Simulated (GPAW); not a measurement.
CsH (honeycomb monolayer), treated twice.

The cell holds 2 atoms: 1 Cs and 1 H. Cell: a = 4.908 Å, b = 4.908 Å, c = 11.400 Å, α = 90.0°, β = 90.0°, γ = 120.0°. Vacuum lies along c.

```
Cs H
1.0
     4.90771    0.00000    0.00000
    -2.45386    4.25020    0.00000
     0.00000    0.00000   11.40000
Cs H
1 1
Direct
  0.33333 0.66667 0.49946
  0.66667 0.33333 0.50054
```

The structure was relaxed with LDA. The runs that relaxed it are not among those shown. Spin-orbit coupling is left out unless a run names it.

The first (GPAW, one-shot HSE06 on LDA, PAW, 6×6×1 mesh, static) moved the gap on the mesh from 2.45 eV to 3.32 eV.

Question: What gap does the second give (GPAW, one-shot PBE0 on LDA, PAW, 6×6×1 mesh, static)?

3.99 eV, that is +0.66 eV from the first. A hybrid holds a fixed share of exchange, and no screening is computed.

Wall times in the study that this comes from, which may hold more runs than are used here (GPAW, CsH, 2 atoms, cutoff 600 eV), all on 4 MPI ranks of Arm Neoverse V1, shared host:

| run | level | k-mesh | wall time |
| --- | --- | --- | --- |
| SCF | LDA | 9×9×1 | 8.8 s |
| hybrid levels | HSE06 on LDA | 6×6×1 | 4.3 s |
| hybrid levels | PBE0 on LDA | 6×6×1 | 5.2 s |

Each time is that of one step. Some steps read the files of earlier runs, which need not all be listed here.

[Paths, hosts, dates, memory and timing lines, banners, echoed tables and standing remarks are left out of the program output.]

[Logs are printed without paths, hosts, clocks, repeated set-up lines and the standing remarks that a program may print on its own settings, such as how far it seeks lower states.]

[Runs of the session that timed out or met a known fault of the program may be left out.]

[Hosts, paths, dates, database ids (printed as entryN), source tags and the programs' standing remarks are cut or masked in the printed files.]
